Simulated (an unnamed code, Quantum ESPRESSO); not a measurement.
# 2H-WTe2, 1 layer: the energy at a withheld member of a series

How the rows were computed: Quantum ESPRESSO 7.5, PBE, GBRV ultrasoft. Cell and atoms are first relaxed; each strained cell is then held and the atoms relax in it. A periodic run with 15 Å of vacuum in the starting cell gives the vacuum levels, and bands follow along a path. The series steps biaxial strain. Energies count from the lowest.

```
biaxial strain  energy (eV)
          -4 %       0.1298
          -3 %       0.0726
          -2 %       0.0325
          -1 %       0.0087
           0 %       0.0000
           1 %       0.0056
           2 %       0.0247
           3 %       0.0566
```

**Question.** What is the energy at 4 %?

**Worked estimate.** The rows at 2 % and 3 % give a slope of (0.0566 − (0.0247))/(3 − (2)) = 0.0319, so a straight line gives 0.0885 eV. A parabola through these and the row at 1 % gives 0.1013 eV.

What the calculation gave: 0.1006 eV. The line misses by −0.0121 and the parabola by +0.0007 eV. The parabola does better.

Caveats: Semilocal gaps are too small; the 1×1 cell can't ripple over many cells under compression as a free sheet would. No spin-orbit coupling.

Measured cost of this study's runs, whether or not they are used above (PBE, Te2W, 3 atoms), all on 4 MPI ranks of Arm Neoverse V2, shared host:

| program | run | k-mesh | cutoff | runs | wall time |
| --- | --- | --- | --- | --- | --- |
| Quantum ESPRESSO's pw.x | relaxation of atoms | 12×12×1 | 50 Ry | 9 | 22 to 83 s each |
| Quantum ESPRESSO's pw.x | SCF | 12×12×1 | 40 Ry | 9 | 14 to 15 s each |
| Quantum ESPRESSO's pp.x | post-processing | – | – | 9 | 0.98 to 1 s each |
| Quantum ESPRESSO's pw.x | bands at fixed density | – | 40 Ry | 9 | 14 to 16 s each |

Each time is that of one step. Some steps read the files of earlier runs, which need not all be listed here.

[Logs are printed without paths, hosts, clocks, repeated set-up lines and the standing remarks that a program may print on its own settings, such as how far it seeks lower states.]
